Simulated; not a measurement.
# linear Au chain: how converged is the conductance?

How cheap may the settings be?

Program: an electronic-structure code. Level of theory: DFT PBE, plane waves, PAW; relaxation of a chain's period, in the first sound run; inputs show where later runs differ. Results are calculated unless marked as measured.

This is a report of a sequence of runs, with most program output left out.

## Step 1: Set-up

The cell holds 1 atom: 1 Au. Cell: a = 7.500 Å, b = 7.500 Å, c = 2.530 Å, α = 90.0°, β = 90.0°, γ = 90.0°. Vacuum lies along a and b. The structure's axis is c.

## Step 2: Relaxing the period

Band widths follow the bond lengths, so the chain is relaxed first. The atoms and the third cell vector are free; the box across stays fixed as vacuum. Moments are seeded so that a magnetic state can form if it lies lower. A Fermi-Dirac smearing is set since the result may be a metal. The pressure printed is a third of the stress's trace over the whole box, vacuum included; only the stress along the axis is relaxed.

The input, input.yaml:

```yaml
crystal:
  lattice:
    - [7.5, 0.0, 0.0]
    - [0.0, 7.5, 0.0]
    - [0.0, 0.0, 2.5296]
  atoms:
    - { symbol: Au, position: [0.5, 0.5, 0.0], spin: 0.5 }
magnetization:
  spin_polarized: true
kpoints:
  mp_grid: { grid: [1, 1, 32] }
scf:
  occupations: { method: fermi_dirac, width: 0.05 }
hamiltonian:
  xc: pbe
relax:
  cell: { fix: [a, b, alpha, beta, gamma] }
  max_steps: 60
```

Command:

```console
$ dft run input.yaml --threads 4 --pin off --max-ram 8192MiB --backend cpu --events-out ev --progress --plain --runs-dir out
```

Run time: 6.1 s. Hardware: 4 threads of Arm Neoverse V1, shared host; peak memory 0.4 GiB; 22 s of CPU time.

Relaxation path:

```tsv
step	energy less that of the first step (eV)	largest force component (eV/Å)	pressure (GPa)	volume (Å³)
1	0.0000	0.0000	0.34	142.29
2	-0.0103	0.0000	-0.01	144.81
3	-0.0105	0.0000	-0.05	145.20
4*	-0.0106	0.0000	-0.05	145.20
```

Relaxation steps marked * repeat the geometry before them on a plane-wave basis chosen anew for their cell, so energy and pressure can jump there.

```tsv
cell as run	before	after	change
c (Å)	2.530	2.581	+2.0 %
```

Final coordinates:

```xyz
1
Lattice="7.5000 0.0000 0.0000 0.0000 7.5000 0.0000 0.0000 0.0000 2.5814" Properties=species:S:1:pos:R:3
Au    3.7500    3.7500    0.0000
```

This step gave:

```yaml
energy_at_zero_smearing: -13147.8506 eV
cell_length_along_the_wire: 2.581 Å
```

The cell's length comes to 2.581 Å with no moment.

## Step 3: Transmission, lattice sites 14, setting base run

This step: DFT PBE, plane waves, PAW; transmission of a junction in a chain.

System of this step: linear Au chain, one bond stretched by 0.5 Å. The cell holds 14 atoms: 14 Au. Cell: a = 7.500 Å, b = 7.500 Å, c = 36.639 Å, α = 90.0°, β = 90.0°, γ = 90.0°. Vacuum lies along a and b. The structure's axis is c.

The base run has 14 atoms, a box of 7.5 Å, 420 eV and a smearing of 0.05 eV. The cell is read as a scatterer between two semi-infinite leads, named by two sites one period apart, and the states in its potential are matched to the leads' at each energy.

The input, input.yaml:

```yaml
crystal:
  lattice:
    - [7.5, 0.0, 0.0]
    - [0.0, 7.5, 0.0]
    - [0.0, 0.0, 36.6390579708]
  atoms:
    - { symbol: Au, position: [0.5, 0.5, 0.0] }
    - { symbol: Au, position: [0.5, 0.5, 0.070453811] }
    - { symbol: Au, position: [0.5, 0.5, 0.140907623] }
    - { symbol: Au, position: [0.5, 0.5, 0.211361434] }
    - { symbol: Au, position: [0.5, 0.5, 0.281815246] }
    - { symbol: Au, position: [0.5, 0.5, 0.352269057] }
    - { symbol: Au, position: [0.5, 0.5, 0.422722869] }
    - { symbol: Au, position: [0.5, 0.5, 0.50682332] }
    - { symbol: Au, position: [0.5, 0.5, 0.577277131] }
    - { symbol: Au, position: [0.5, 0.5, 0.647730943] }
    - { symbol: Au, position: [0.5, 0.5, 0.718184754] }
    - { symbol: Au, position: [0.5, 0.5, 0.788638566] }
    - { symbol: Au, position: [0.5, 0.5, 0.859092377] }
    - { symbol: Au, position: [0.5, 0.5, 0.929546189] }
kpoints:
  mp_grid: { grid: [1, 1, 4] }
scf:
  occupations: { method: fermi_dirac, width: 0.05 }
hamiltonian:
  xc: pbe
output:
  transmission:
    e_range: [-2, 2]
    de: 0.035
    kmesh: [1, 1]
    reduced_basis: true
    leads: [[13, 0]]
  write_potential: true
  write_density: true
  volumetric_format: npy
```

Run time: 73 s. Hardware: 4 threads; peak memory 4 GiB.

This step gave:

```
energy at zero smearing                                      : -184069.5277 eV
transmission at the energy nearest the Fermi level, one spin : 0.8931
channels at the energy nearest the Fermi level, one spin     : 1
step of the lead's Hamiltonian                               : 7.8 meV
conductance of the lead as this run defines it               : 1.380 G₀
conductance of the junction                                  : 1.090 G₀
```

The transmission, one spin by energy, zero at the Fermi level:

```tsv
energy (eV)	transmission, one spin
-2.000	1.17
-1.790	1.29
-1.615	1.41
-1.405	1.53
-1.195	1.96
-1.055	2.47
-0.985	2.12
-0.810	1.90
-0.600	2.18
-0.390	2.23
-0.215	2.57
-0.005	0.893
0.205	0.900
0.415	0.899
0.590	0.898
0.800	0.901
1.010	0.905
1.185	0.909
1.395	0.914
1.605	0.919
1.815	0.924
```

Table of open channels of the lead, one spin by energy, zero at the Fermi level:

```tsv
energy (eV)	open channels of the lead, one spin
-2.000	3
-1.790	3
-1.615	3
-1.405	5
-1.195	5
-0.985	6
-0.810	4
-0.600	4
-0.390	4
-0.215	4
-0.005	1
0.205	1
0.415	1
0.590	1
0.800	1
1.010	1
1.185	1
1.395	1
1.605	1
1.815	1
```

By hand: the program gives 1.5012 × 10^14 S/m² over the cell's cross-section of 56.25 Å² = 5.625 × 10^-19 m², so one cell conducts 8.444 × 10^-5 S. Divided by G0 = 2e²/h = 7.748 × 10^-5 S this is 1.09 G0, a resistance of 11.8 kΩ.

The conductance is 1.09 G₀, with 1 channel a spin open in the lead; the transmission at the nearest energy alone would give 0.893 G₀, so T(E) varies within the thermal window. The lead alone conducts 1.38 G₀, not 1, since a band edge lies within the thermal window. The lead's Hamiltonian steps by 7.8 meV, which the program lets pass, though it counts in the error estimate. The largest term of the program's error estimate is 23 %.

## Step 4: Transmission between the leads, lattice sites 8, k-mesh 1×1×6

System of this step: linear Au chain, one bond stretched by 0.5 Å. The cell holds 8 atoms: 8 Au. Cell: a = 7.500 Å, b = 7.500 Å, c = 21.151 Å, α = 90.0°, β = 90.0°, γ = 90.0°. Vacuum lies along a and b. The structure's axis is c.

From the base run, the number of lead atoms is changed: the potential has to level off between the scatterer and its image for the ends to act as leads. Against the base run, the mesh along the wire has 6 points against 4.

The input, input.yaml:

```yaml
crystal:
  lattice:
    - [7.5, 0.0, 0.0]
    - [0.0, 7.5, 0.0]
    - [0.0, 0.0, 21.150890269]
  atoms:
    - { symbol: Au, position: [0.5, 0.5, 0.0] }
    - { symbol: Au, position: [0.5, 0.5, 0.122045042] }
    - { symbol: Au, position: [0.5, 0.5, 0.244090083] }
    - { symbol: Au, position: [0.5, 0.5, 0.366135125] }
    - { symbol: Au, position: [0.5, 0.5, 0.511819833] }
    - { symbol: Au, position: [0.5, 0.5, 0.633864875] }
    - { symbol: Au, position: [0.5, 0.5, 0.755909917] }
    - { symbol: Au, position: [0.5, 0.5, 0.877954958] }
kpoints:
  mp_grid: { grid: [1, 1, 6] }
scf:
  occupations: { method: fermi_dirac, width: 0.05 }
hamiltonian:
  xc: pbe
output:
  transmission:
    e_range: [-2, 2]
    de: 0.035
    kmesh: [1, 1]
    reduced_basis: true
    leads: [[7, 0]]
  write_potential: true
  write_density: true
  volumetric_format: npy
```

Elapsed: 35 s, on 4 threads; peak memory 2 GiB; 2.1 min of CPU time.

The run finished; it serves as a test, and its numbers are not taken as the result.

## Step 5: Transmission, lattice sites 10, k-mesh 1×1×5

System of this step: linear Au chain, one bond stretched by 0.5 Å. The cell holds 10 atoms: 10 Au. Its edges and angles: a = 7.500 Å, b = 7.500 Å, c = 26.314 Å, α = 90.0°, β = 90.0°, γ = 90.0°. Vacuum lies along a and b. The structure's axis is c.

From the base run, the number of lead atoms is changed: the potential has to level off between the scatterer and its image for the ends to act as leads. Against the base run, the mesh along the wire has 5 points against 4.

The input, input.yaml:

```yaml
crystal:
  lattice:
    - [7.5, 0.0, 0.0]
    - [0.0, 7.5, 0.0]
    - [0.0, 0.0, 26.3136128363]
  atoms:
    - { symbol: Au, position: [0.5, 0.5, 0.0] }
    - { symbol: Au, position: [0.5, 0.5, 0.098099843] }
    - { symbol: Au, position: [0.5, 0.5, 0.196199686] }
    - { symbol: Au, position: [0.5, 0.5, 0.294299529] }
    - { symbol: Au, position: [0.5, 0.5, 0.392399371] }
    - { symbol: Au, position: [0.5, 0.5, 0.509500786] }
    - { symbol: Au, position: [0.5, 0.5, 0.607600629] }
    - { symbol: Au, position: [0.5, 0.5, 0.705700471] }
    - { symbol: Au, position: [0.5, 0.5, 0.803800314] }
    - { symbol: Au, position: [0.5, 0.5, 0.901900157] }
kpoints:
  mp_grid: { grid: [1, 1, 5] }
scf:
  occupations: { method: fermi_dirac, width: 0.05 }
hamiltonian:
  xc: pbe
output:
  transmission:
    e_range: [-2, 2]
    de: 0.035
    kmesh: [1, 1]
    reduced_basis: true
    leads: [[9, 0]]
  write_potential: true
  write_density: true
  volumetric_format: npy
```

It took 43 s on 4 threads; peak memory 2.3 GiB; 2.6 min of CPU time.

Side by side:

```tsv
quantity	unsound run	this run	difference
transmission at the energy nearest the Fermi level, one spin	0.87860	0.87955	-9.5e-4
step of the lead's Hamiltonian (meV)	9.3	6.9	2.40
conductance of the lead as this run defines it (G₀)	1.4359	1.3111	0.125
conductance of the junction (G₀)	1.0485	1.0615	-0.0129
```

One result that differs is the step of the lead's Hamiltonian, 9.3 meV against 6.9 meV.

The conductance is 1.06 G₀, with 1 channel a spin open in the lead; the transmission at the nearest energy alone would give 0.880 G₀, so T(E) varies within the thermal window. The conductance lies -2.6 % from that of the first transmission run. The lead's Hamiltonian steps by 6.9 meV, which the program lets pass, though it counts in the error estimate. The largest term of the program's error estimate is 30 %.

## Step 6: Transmission between the leads, lattice sites 22, k-mesh 1×1×3

System of this step: linear Au chain, one bond stretched by 0.5 Å. The cell holds 22 atoms: 22 Au. Cell: a = 7.500 Å, b = 7.500 Å, c = 57.290 Å, α = 90.0°, β = 90.0°, γ = 90.0°. Vacuum lies along a and b. The structure's axis is c.

From the base run, the number of lead atoms is changed: the potential has to level off between the scatterer and its image for the ends to act as leads. Against the base run, the mesh along the wire has 3 points against 4.

The input, input.yaml:

```yaml
crystal:
  lattice:
    - [7.5, 0.0, 0.0]
    - [0.0, 7.5, 0.0]
    - [0.0, 0.0, 57.2899482398]
  atoms:
    - { symbol: Au, position: [0.5, 0.5, 0.0] }
    - { symbol: Au, position: [0.5, 0.5, 0.045057839] }
    - { symbol: Au, position: [0.5, 0.5, 0.090115679] }
    - { symbol: Au, position: [0.5, 0.5, 0.135173518] }
    - { symbol: Au, position: [0.5, 0.5, 0.180231357] }
    - { symbol: Au, position: [0.5, 0.5, 0.225289197] }
    - { symbol: Au, position: [0.5, 0.5, 0.270347036] }
    - { symbol: Au, position: [0.5, 0.5, 0.315404875] }
    - { symbol: Au, position: [0.5, 0.5, 0.360462715] }
    - { symbol: Au, position: [0.5, 0.5, 0.405520554] }
    - { symbol: Au, position: [0.5, 0.5, 0.450578393] }
    - { symbol: Au, position: [0.5, 0.5, 0.504363767] }
    - { symbol: Au, position: [0.5, 0.5, 0.549421607] }
    - { symbol: Au, position: [0.5, 0.5, 0.594479446] }
    - { symbol: Au, position: [0.5, 0.5, 0.639537285] }
    - { symbol: Au, position: [0.5, 0.5, 0.684595125] }
    - { symbol: Au, position: [0.5, 0.5, 0.729652964] }
    - { symbol: Au, position: [0.5, 0.5, 0.774710803] }
    - { symbol: Au, position: [0.5, 0.5, 0.819768643] }
    - { symbol: Au, position: [0.5, 0.5, 0.864826482] }
    - { symbol: Au, position: [0.5, 0.5, 0.909884321] }
    - { symbol: Au, position: [0.5, 0.5, 0.954942161] }
kpoints:
  mp_grid: { grid: [1, 1, 3] }
scf:
  occupations: { method: fermi_dirac, width: 0.05 }
hamiltonian:
  xc: pbe
output:
  transmission:
    e_range: [-2, 2]
    de: 0.035
    kmesh: [1, 1]
    reduced_basis: true
    leads: [[21, 0]]
  write_potential: true
  write_density: true
  volumetric_format: npy
```

It took 2.8 min on 4 threads; peak memory 6.4 GiB.

Transmission, one spin against energy, zero at the Fermi level:

energy (eV), transmission, one spin and a bar from the least value:
```
   -2.000       1.21 #####
   -1.895       1.24 ######
   -1.790       1.26 ######
   -1.685       1.33 #######
   -1.615       1.42 ########
   -1.510       1.53 ##########
   -1.405       1.56 ###########
   -1.300       1.56 ###########
   -1.195       2.05 ##################
   -1.090       2.53 ##########################
   -0.985       2.15 ####################
   -0.915       2.10 ###################
   -0.810       1.93 ################
   -0.705       2.06 ###################
   -0.600       2.18 #####################
   -0.495       2.22 #####################
   -0.390       2.21 #####################
   -0.285       2.31 #######################
   -0.215       2.57 ###########################
   -0.180       2.78 ##############################
   -0.110       2.16 ####################
   -0.005       0.91 
    0.100       0.91 
    0.205       0.90 
    0.310       0.89 
    0.415       0.89 
    0.485       0.89 
    0.590       0.90 
    0.695       0.90 
    0.800       0.90 
    0.905       0.90 
    1.010       0.91 
    1.115       0.91 
    1.185       0.91 
    1.290       0.91 
    1.395       0.91 
    1.500       0.92 
    1.605       0.92 
    1.710       0.92 
    1.815       0.92 #
    1.885       0.93 #
```

The conductance is 1.09 G₀, with 1 channel a spin open in the lead; the transmission at the nearest energy alone would give 0.911 G₀, so T(E) varies within the thermal window. The conductance lies +0.5 % from that of the first transmission run. The lead's Hamiltonian steps by 3.5 meV, which the program lets pass, though it counts in the error estimate. The largest term of the program's error estimate is 20 %.

## Step 7: Transmission, box width 5 Å

System of this step: linear Au chain, one bond stretched by 0.5 Å. The cell holds 14 atoms: 14 Au. Cell: a = 5.000 Å, b = 5.000 Å, c = 36.639 Å, α = 90.0°, β = 90.0°, γ = 90.0°. The structure's axis is c.

From the base run, the box is changed in width: a narrow box couples the chain to its images, a wide one costs plane waves.

The input, input.yaml:

```yaml
crystal:
  lattice:
    - [5.0, 0.0, 0.0]
    - [0.0, 5.0, 0.0]
    - [0.0, 0.0, 36.6390579708]
  atoms:
    - { symbol: Au, position: [0.5, 0.5, 0.0] }
    - { symbol: Au, position: [0.5, 0.5, 0.070453811] }
    - { symbol: Au, position: [0.5, 0.5, 0.140907623] }
    - { symbol: Au, position: [0.5, 0.5, 0.211361434] }
    - { symbol: Au, position: [0.5, 0.5, 0.281815246] }
    - { symbol: Au, position: [0.5, 0.5, 0.352269057] }
    - { symbol: Au, position: [0.5, 0.5, 0.422722869] }
    - { symbol: Au, position: [0.5, 0.5, 0.50682332] }
    - { symbol: Au, position: [0.5, 0.5, 0.577277131] }
    - { symbol: Au, position: [0.5, 0.5, 0.647730943] }
    - { symbol: Au, position: [0.5, 0.5, 0.718184754] }
    - { symbol: Au, position: [0.5, 0.5, 0.788638566] }
    - { symbol: Au, position: [0.5, 0.5, 0.859092377] }
    - { symbol: Au, position: [0.5, 0.5, 0.929546189] }
kpoints:
  mp_grid: { grid: [1, 1, 4] }
scf:
  occupations: { method: fermi_dirac, width: 0.05 }
hamiltonian:
  xc: pbe
output:
  transmission:
    e_range: [-2, 2]
    de: 0.035
    kmesh: [1, 1]
    reduced_basis: true
    leads: [[13, 0]]
  write_potential: true
  write_density: true
  volumetric_format: npy
```

Elapsed: 29 s, on 4 threads; peak memory 1.8 GiB.

The run finished; it serves as a test, and its numbers are not taken as the result.

Side by side:

```tsv
quantity	this run	sound run	difference
energy at zero smearing (eV)	-184075.83	-184069.53	-6.30
transmission at the energy nearest the Fermi level, one spin	0.92035	0.89306	0.0273
step of the lead's Hamiltonian (meV)	15.4	7.8	7.60
conductance of the lead as this run defines it (G₀)	1.8407	1.3796	0.461
conductance of the junction (G₀)	1.4251	1.0898	0.335
```

One result that differs is the step of the lead's Hamiltonian, 15.4 meV against 7.8 meV.

## Step 8: Transmission between the leads, box width 6 Å

The cell differs from the one that the last finished run ended in (a 5.000 → 6.000 Å, b 5.000 → 6.000 Å).

Edit input.yaml of step 7 so:

```diff
@@ -2,4 +2,4 @@
   lattice:
-    - [5.0, 0.0, 0.0]
-    - [0.0, 5.0, 0.0]
+    - [6.0, 0.0, 0.0]
+    - [0.0, 6.0, 0.0]
     - [0.0, 0.0, 36.6390579708]
```

It took 41 s on 4 threads; peak memory 2.7 GiB.

The transmission, one spin by energy, zero at the Fermi level:

```tsv
energy (eV)	transmission, one spin
-2.000	1.13
-1.790	1.25
-1.615	1.37
-1.405	1.52
-1.195	1.89
-0.985	2.28
-0.810	1.96
-0.600	2.20
-0.390	2.26
-0.215	2.64
-0.005	0.900
0.205	0.905
0.415	0.902
0.590	0.900
0.800	0.902
1.010	0.906
1.185	0.910
1.395	0.915
1.605	0.920
1.815	0.925
```

The conductance is 1.15 G₀, with 1 channel a spin open in the lead; the transmission at the nearest energy alone would give 0.900 G₀, so T(E) varies within the thermal window. The conductance lies +5.4 % from that of the first transmission run. The cell's energy moves by -1.50 eV against the base run, a measure of how much the chain feels its images. The lead's Hamiltonian steps by 9.5 meV, which the program lets pass, though it counts in the error estimate. The largest term of the program's error estimate is 24 %.

## Step 9: Transmission, box width 10 Å

The cell differs from that of the last finished run only in the vacuum's length (a 6.000 → 10.000 Å, b 6.000 → 10.000 Å).

Edit input.yaml of step 8 so:

```diff
@@ -2,4 +2,4 @@
   lattice:
-    - [6.0, 0.0, 0.0]
-    - [0.0, 6.0, 0.0]
+    - [10.0, 0.0, 0.0]
+    - [0.0, 10.0, 0.0]
     - [0.0, 0.0, 36.6390579708]
```

Elapsed: 3.8 min, on 4 threads; peak memory 6.9 GiB; 9 min of CPU time.

The transmission, one spin by energy, zero at the Fermi level:

```tsv
energy (eV)	transmission, one spin
-2.000	1.17
-1.895	1.23
-1.790	1.29
-1.685	1.36
-1.615	1.41
-1.510	1.48
-1.405	1.53
-1.300	1.58
-1.195	1.96
-1.090	2.29
-1.055	2.46
-0.985	2.11
-0.915	2.07
-0.810	1.89
-0.705	2.07
-0.600	2.17
-0.495	2.20
-0.390	2.23
-0.285	2.34
-0.215	2.57
-0.180	2.81
-0.110	2.13
-0.005	0.892
0.100	0.898
0.205	0.899
0.310	0.899
0.415	0.898
0.485	0.898
0.590	0.898
0.695	0.899
0.800	0.900
0.905	0.902
1.010	0.905
1.115	0.907
1.185	0.909
1.290	0.911
1.395	0.914
1.500	0.917
1.605	0.919
1.710	0.922
1.815	0.924
1.885	0.926
```

The conductance is 1.09 G₀, with 1 channel a spin open in the lead; the transmission at the nearest energy alone would give 0.892 G₀, so T(E) varies within the thermal window. The conductance lies -0.4 % from that of the first transmission run. The cell's energy moves by +0.21 eV against the base run, a measure of how much the chain feels its images. The lead's Hamiltonian steps by 7.7 meV, which the program lets pass, though it counts in the error estimate. The largest term of the program's error estimate is 23 %.

## Step 10: Transmission between the leads, 14 atoms, cutoff 250 eV

From the base run, the cutoff is changed: it sets the number of plane waves, and with it time and memory. Against the base run, the cutoff is 250 eV against 420.

Edit input.yaml of step 9 so:

```diff
@@ -2,4 +2,4 @@
   lattice:
-    - [10.0, 0.0, 0.0]
-    - [0.0, 10.0, 0.0]
+    - [7.5, 0.0, 0.0]
+    - [0.0, 7.5, 0.0]
     - [0.0, 0.0, 36.6390579708]
@@ -36 +36,3 @@
   volumetric_format: npy
+basis:
+  ecutwfc: "250 eV"
```

Wall time 29 s (4 threads); peak memory 2 GiB; 1.8 min of CPU time.

The run finished; it serves as a test, and its numbers are not taken as the result.

Side by side:

```tsv
quantity	this run	sound run	difference
energy at zero smearing (eV)	-184052.17	-184069.53	17.4
transmission at the energy nearest the Fermi level, one spin	0.88907	0.89306	-0.00399
step of the lead's Hamiltonian (meV)	4.9	7.8	-2.90
conductance of the lead as this run defines it (G₀)	1.0021	1.3796	-0.378
conductance of the junction (G₀)	0.88999	1.0898	-0.200
```

One result that differs is the step of the lead's Hamiltonian, 4.9 meV against 7.8 meV.

(Continued in part 2 of 2.)

[Logs are printed without paths, hosts, clocks, repeated set-up lines and the standing remarks that a program may print on its own settings, such as how far it seeks lower states.]

[Hosts, paths, dates, database ids (printed as entryN), source tags and the programs' standing remarks are cut or masked in the printed files.]
